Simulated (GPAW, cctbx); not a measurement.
# Bonding in TlCuGeSe4 as X-rays see it

Aim: compute the bonding part of the density of TlCuGeSe4, find which reflections carry it, and see how it biases an ordinary refinement.

The cell comes from substitution in a known structure type and wasn't matched to any measured phase. All numbers below are calculated.

**1. Relax the structure**

The density hangs on the geometry, so cell and atoms are relaxed first, with the symmetry held. The cutoff is set higher than for the density because stress converges slowly with plane waves.

Settings: GPAW 26.7.0, PBE, 570 eV, 3×3×3 k-points, Fermi–Dirac width 0.05 eV, BFGS to 0.03 eV/Å.

```text
cell
1.0
     5.682000000    0.000000000    0.000000000
     0.000000000    5.682000000    0.000000000
    -2.841000000   -2.841000000    5.524500000
Tl Se Ge Cu
1 4 1 1
Direct
0.500000000 0.500000000 0.000000000
0.354500000 0.882600000 0.239200000
0.884700000 0.356600000 0.239200000
0.643400000 0.645500000 0.760800000
0.117400000 0.115300000 0.760800000
0.250000000 0.750000000 0.500000000
0.750000000 0.250000000 0.500000000
```

```console
$ OMP_NUM_THREADS=1 mpirun -n 4 gpaw python run.py > gpaw.log
```

```text
BFGS:    0      -25.588748        1.996792
BFGS:    1      -25.810286        1.580403
BFGS:    2      -26.251525        0.378153
BFGS:    3      -26.289128        0.295454
...
BFGS:   22      -26.362997        0.040093
BFGS:   23      -26.363669        0.030798
BFGS:   24      -26.364389        0.005257
cell  5.5910 5.5910 7.1264  113.10 113.10 90.00
volume 185.347 A^3, largest force 0.004 eV/A, largest stress 0.03 GPa
```

After 24 steps the volume has changed by +3.9 % and the energy by -0.776 eV; the largest stress left is 0.03 GPa. It took 2.3 min on 4 cores of Intel(R) Xeon(R) 6975P-C (Granite Rapids) (shared host), peak memory 1.5 GiB.

Relaxed structure: I-4 (no. 82), a = 5.5910 Å, b = 5.5910 Å, c = 11.8586 Å, α = 90.00°, β = 90.00°, γ = 90.00°.

| atom | mult. | x | y | z |
| --- | --- | --- | --- | --- |
| Tl1 | 2 | 1/2 | 1/2 | 0 |
| Se1 | 8 | 0.2173 | 0.2121 | 0.1309 |
| Ge1 | 2 | 1/2 | 0 | 1/4 |
| Cu1 | 2 | 0 | 1/2 | 1/4 |

**2. Density and charge transfer**

X-rays see the whole electron density, so the PAW density is rebuilt with its core regions. Subtracting spherical free atoms from the same code cancels the cores and leaves the deformation density Δρ, the part due to bonding.

Settings: PBE, 450 eV, 4×4×4 k-points, Fermi–Dirac width 0.05 eV; primitive cell of 7 atoms.

```console
$ OMP_NUM_THREADS=1 mpirun -n 4 gpaw python run.py > gpaw.log
```

```text
|iter:   1|       0s |  -27.576213 | -0.02 |       |
|iter:   2|       1s |  -26.818786 | -1.57 | -1.09 |
|iter:   3|       2s |  -26.533504 | -2.25 | -1.19 |
...
|iter:   9|       7s |  -26.289853c| -5.73 | -3.28 |
|iter:  10|       8s |  -26.289863c| -6.74 | -3.68 |
|iter:  11|       9s |  -26.289863c| -7.70c| -4.26c|
```

```text
gpts.py:43: UserWarning: Initial realspace grid (28,28,35) inconsistent with symmetries.
gpts.py:43: UserWarning: Initial realspace grid (28,28,35) inconsistent with symmetries.
gpts.py:43: UserWarning: Initial realspace grid (28,28,35) inconsistent with symmetries.
gpts.py:43: UserWarning: Initial realspace grid (28,28,35) inconsistent with symmetries.
gpts.py:70: UserWarning: Using symmetrized grid: (35,35,35).
gpts.py:70: UserWarning: Using symmetrized grid: (35,35,35).
gpts.py:70: UserWarning: Using symmetrized grid: (35,35,35).
gpts.py:70: UserWarning: Using symmetrized grid: (35,35,35).
grid (70, 70, 70)  electrons 278.000  moved by bonding 1.422 e
deformation density beyond 0.5 A of the nuclei: max 0.125, min -0.103 e/A^3
atom        x       y       z   Voronoi charge  moment
Tl1    0.5000  0.5000  0.0000      0.234       0.00
Se2    0.3482  0.3429  0.2618     -0.120       0.00
Se3    0.9136  0.9188  0.2618     -0.120       0.00
Se4    0.0812  0.6518  0.7382     -0.120       0.00
Se5    0.6571  0.0864  0.7382     -0.120       0.00
Ge6    0.7500  0.2500  0.5000      0.186       0.00
Cu7    0.2500  0.7500  0.5000      0.059       0.00
mean inner potential of superposed free atoms 14.058 V
total magnetic moment 0.000 muB
```

Deformation density in a plane through the shortest contact of the Se atom at the origin, in 0.01 e/Å³ (clipped at ±99); x from -1.6 to 4.0 Å, y from 2.4 down to -2.4 Å:

```text
 -3  -7   .   .  -4   0   0   0  -1  -1  -1   0   0   0   0   0
 -1  -8   .   .  -4   0   0   0  -1  -1  -1  -1   0   0   0   0
  0  -2  -5  -5   1   2   1   0  -1  -2  -2  -1   0   0  -1  -1
  0   1   3   7   8   5   2   0  -1  -3  -4  -2   0   0  -1  -1
  0   1   4   8   8   2   1   3   1  -4  -6  -5  -3  -1  -1  -1
 -1  -2  -1   0   .  -4  -3   7   7  -3  -3   .  -6  -5  -3  -2
 -1  -3  -4   0   .   .  -4  11  10  -3   .   .  -2  -7  -4  -2
 -1  -2  -2   2   .  -2  -1   7   6  -3  -4   .  -5  -4  -3  -2
 -1  -1   0   4   6   2   1   2   1  -3  -3   1   5   4   1   0
  0   0   0   1   2   1   0   0  -1  -1   2   8  11   6   2   1
  0   0   0   0   0   0   0  -1  -1   0   2   4   2  -1   0   3
  0   0   0   0   0   0  -1  -1  -1   0   0  -2  -8  -7   0   7
  0  -1  -1  -1  -1  -1  -1  -1   0   1   2   1  -4  -4   1   8
```

Atoms in or within 0.15 Å of the plane: Se (0.0, 0.0), Ge (2.4, 0.0), Cu (-0.8, 2.3) Å. Dots mark points within about 0.45 Å of a nucleus; large values next to them are atomic features.

Se gains most (-0.12 e) and Tl loses most (+0.23 e), as electronegativity suggests. Such charges fall far short of formal ones, since overlapping free atoms already put density on their neighbours. Along the shortest contact from the Se atom at the map's origin, Se–Ge at 2.43 Å, Δρ is +0.12 e/Å³ at the midpoint: a bond charge, the mark of covalency. At the midpoints of other shortest contacts it is +0.08 (Se–Cu, 2.46 Å), +0.06 (Tl–Se, 2.74 Å) and 0.00 (Se–Se, 3.40 Å) e/Å³. Point values carry grid noise of about 0.01 e/Å³. The run needed 11 iterations, 17 s.

**3. From the density to structure factors**

The Fourier components of Δρ, added to those of the free atoms, give the static X-ray structure factors; the Mott–Bethe relation turns them into the Fourier components V of the potential that fast electrons feel.

```text
static structure factors of the conventional cell: F in electrons, V (Mott-Bethe) in volts
   h  k  l      d  |F| table  |F| free   |F| DFT   change   |V| free  |V| DFT  change %
   0  0  2  5.9293    21.278    21.262    21.120   -0.142     0.583    0.522    -10.6
   0  1  1  5.0571   116.210   116.147   115.913   -0.235     1.742    1.817      4.3
   1  1  0  3.9534    51.923    51.965    52.144    0.179     0.222    0.188    -15.6
   1  1  2  3.2893   333.518   333.460   333.984    0.524     6.669    6.589     -1.2
   0  1  3  3.2277   184.852   184.835   184.672   -0.163     3.088    3.110      0.7
   0  0  4  2.9646    21.583    21.200    20.416   -0.784     0.678    0.592    -12.6
   0  2  0  2.7955    41.277    40.859    40.138   -0.721     0.227    0.157    -30.7
   0  2  2  2.5286    54.012    54.255    54.551    0.297     0.319    0.293     -7.9
   1  2  1  2.4466   183.087   183.179   183.349    0.170     2.876    2.863     -0.4
   2  1  1  2.4466   173.903   173.774   173.368   -0.406     2.656    2.687      1.2
   1  1  4  2.3718    41.636    41.837    42.019    0.182     0.606    0.605     -0.3
   0  1  5  2.1834   158.642   158.587   158.653    0.065     2.197    2.193     -0.2
   1  2  3  2.1131   106.176   106.004   105.770   -0.234     1.315    1.333      1.3
   2  1  3  2.1131   120.705   120.773   120.821    0.048     1.621    1.615     -0.4
```

The largest X-ray change is -0.78 e on 004, 3.7 % of |F|. For electrons V goes as (Z − F)/g², so a change of F counts against Z − F, which is small at low angle and wherever the atoms' terms cancel: |V| of 020 moves by -30.7 % (0.23 to 0.16 V) against -1.8 % in |F|. The tabulated Hartree–Fock atoms differ from the free DFT atoms by up to 0.42 e, so the choice of reference atom matters too.

**4. The functional ladder**

The same geometry is run with other functionals, to see whether the bonding signal is larger than the spread between approximations. Free atoms are LDA for LDA and PBE otherwise; meta-GGAs and hybrids keep PBE cores. Any other changed setting is in the row's label.

```
                    run  ΔF 004 (e)  ΔF 020 (e)  ΔF 112 (e)  q(Se) (e)  moved (e)  time
                    PBE      -0.784      -0.721      +0.524     -0.120      1.422  17 s
                    LDA      -0.698      -0.660      +0.409     -0.107      1.333  18 s
                 r2SCAN      -0.824      -0.744      +0.603     -0.143      1.524  41 s
PBE width 1.2 (unsound)      -0.754      -0.766      +0.274     -0.102      1.044  80 s
```

At the base's settings ΔF(004) spans -0.824 to -0.698 e, a spread of 16 % of the PBE value; over the three listed reflections the spread is at most 37 %, so the sign holds and the size hangs on the functional. The run marked unsound (smearing far too wide) misses ΔF(004) by 0.030 e. Times are from shared hosts.

**5. Refining ordinary atoms against data with bonding**

Routine crystallography fits spherical atoms. To see the bias, intensities are simulated from tabulated atoms plus the DFT change ΔF, so that bonding alone can misfit (8546 reflections of the full sphere, merged to the counts below, to 0.45 Å, 1 % proportional noise plus counting noise, assumed isotropic U as listed, Δρ smeared by the mean U) and refined with cctbx over different ranges.

| range | data | R1 | GooF | U Tl1 (true 0.0031) | U Se1 (true 0.0043) | U Ge1 (true 0.0044) | U Cu1 (true 0.0046) | largest shift (Å) | Δρ max, min (e/Å³) |
| --- | --- | --- | --- | --- | --- | --- | --- | --- | --- |
| all data | 2143 | 0.0052 | 0.90 | 0.0031 | 0.0043 | 0.0044 | 0.0046 | 0.0001 | 0.31, -0.34 |
| low resolution, d > 0.84 | 340 | 0.0037 | 0.95 | 0.0031 | 0.0042 | 0.0043 | 0.0048 | 0.0003 | 0.15, -0.15 |
| high order, d < 0.75 | 1670 | 0.0057 | 0.88 | 0.0031 | 0.0043 | 0.0043 | 0.0046 | 0.0001 | 0.25, -0.24 |
| occupancies free, d > 0.7 | 562 | 0.0040 | 0.94 | 0.0031 | 0.0043 | 0.0042 | 0.0045 | 0.0002 | 0.20, -0.14 |

With all data GooF is 0.90, so at this noise the bonding hardly shows; the top residual peak, near noise level, lies 1.27 Å from Ge and 2.01 Å from Se. No U is off by more than 3 s.u. at low resolution. With Tl1 held at 1 and the scale free, the other occupancies refine to Se1 1.000(0.001), Ge1 0.996(0.003) and Cu1 0.997(0.003), within three s.u. of full.

**6. Answer**

Bonding moves 1.42 e in the primitive cell of TlCuGeSe4 and changes the structure factors of the conventional cell in the table above by at most 0.78 e (004, 3.7 %). The shortest bond, Se–Ge, has Δρ = +0.12 e/Å³ at its midpoint, a covalent bond charge. At the base's settings ΔF(004) spans -0.824 to -0.698 e, a spread of 16 % of the PBE value; over the three listed reflections the spread is at most 37 %, so the sign holds and the size hangs on the functional. With all data GooF is 0.90, so at this noise the bonding hardly shows. Limits: static density, frozen cores, no spin–orbit coupling.

[Outputs are excerpts: Python notices, other lines and further rows are left out; steps that failed or that the build refused (PBEsol, TPSS) are not shown.]

[Logs are printed without paths, hosts, clocks, repeated set-up lines and the standing remarks that a program may print on its own settings, such as how far it seeks lower states.]
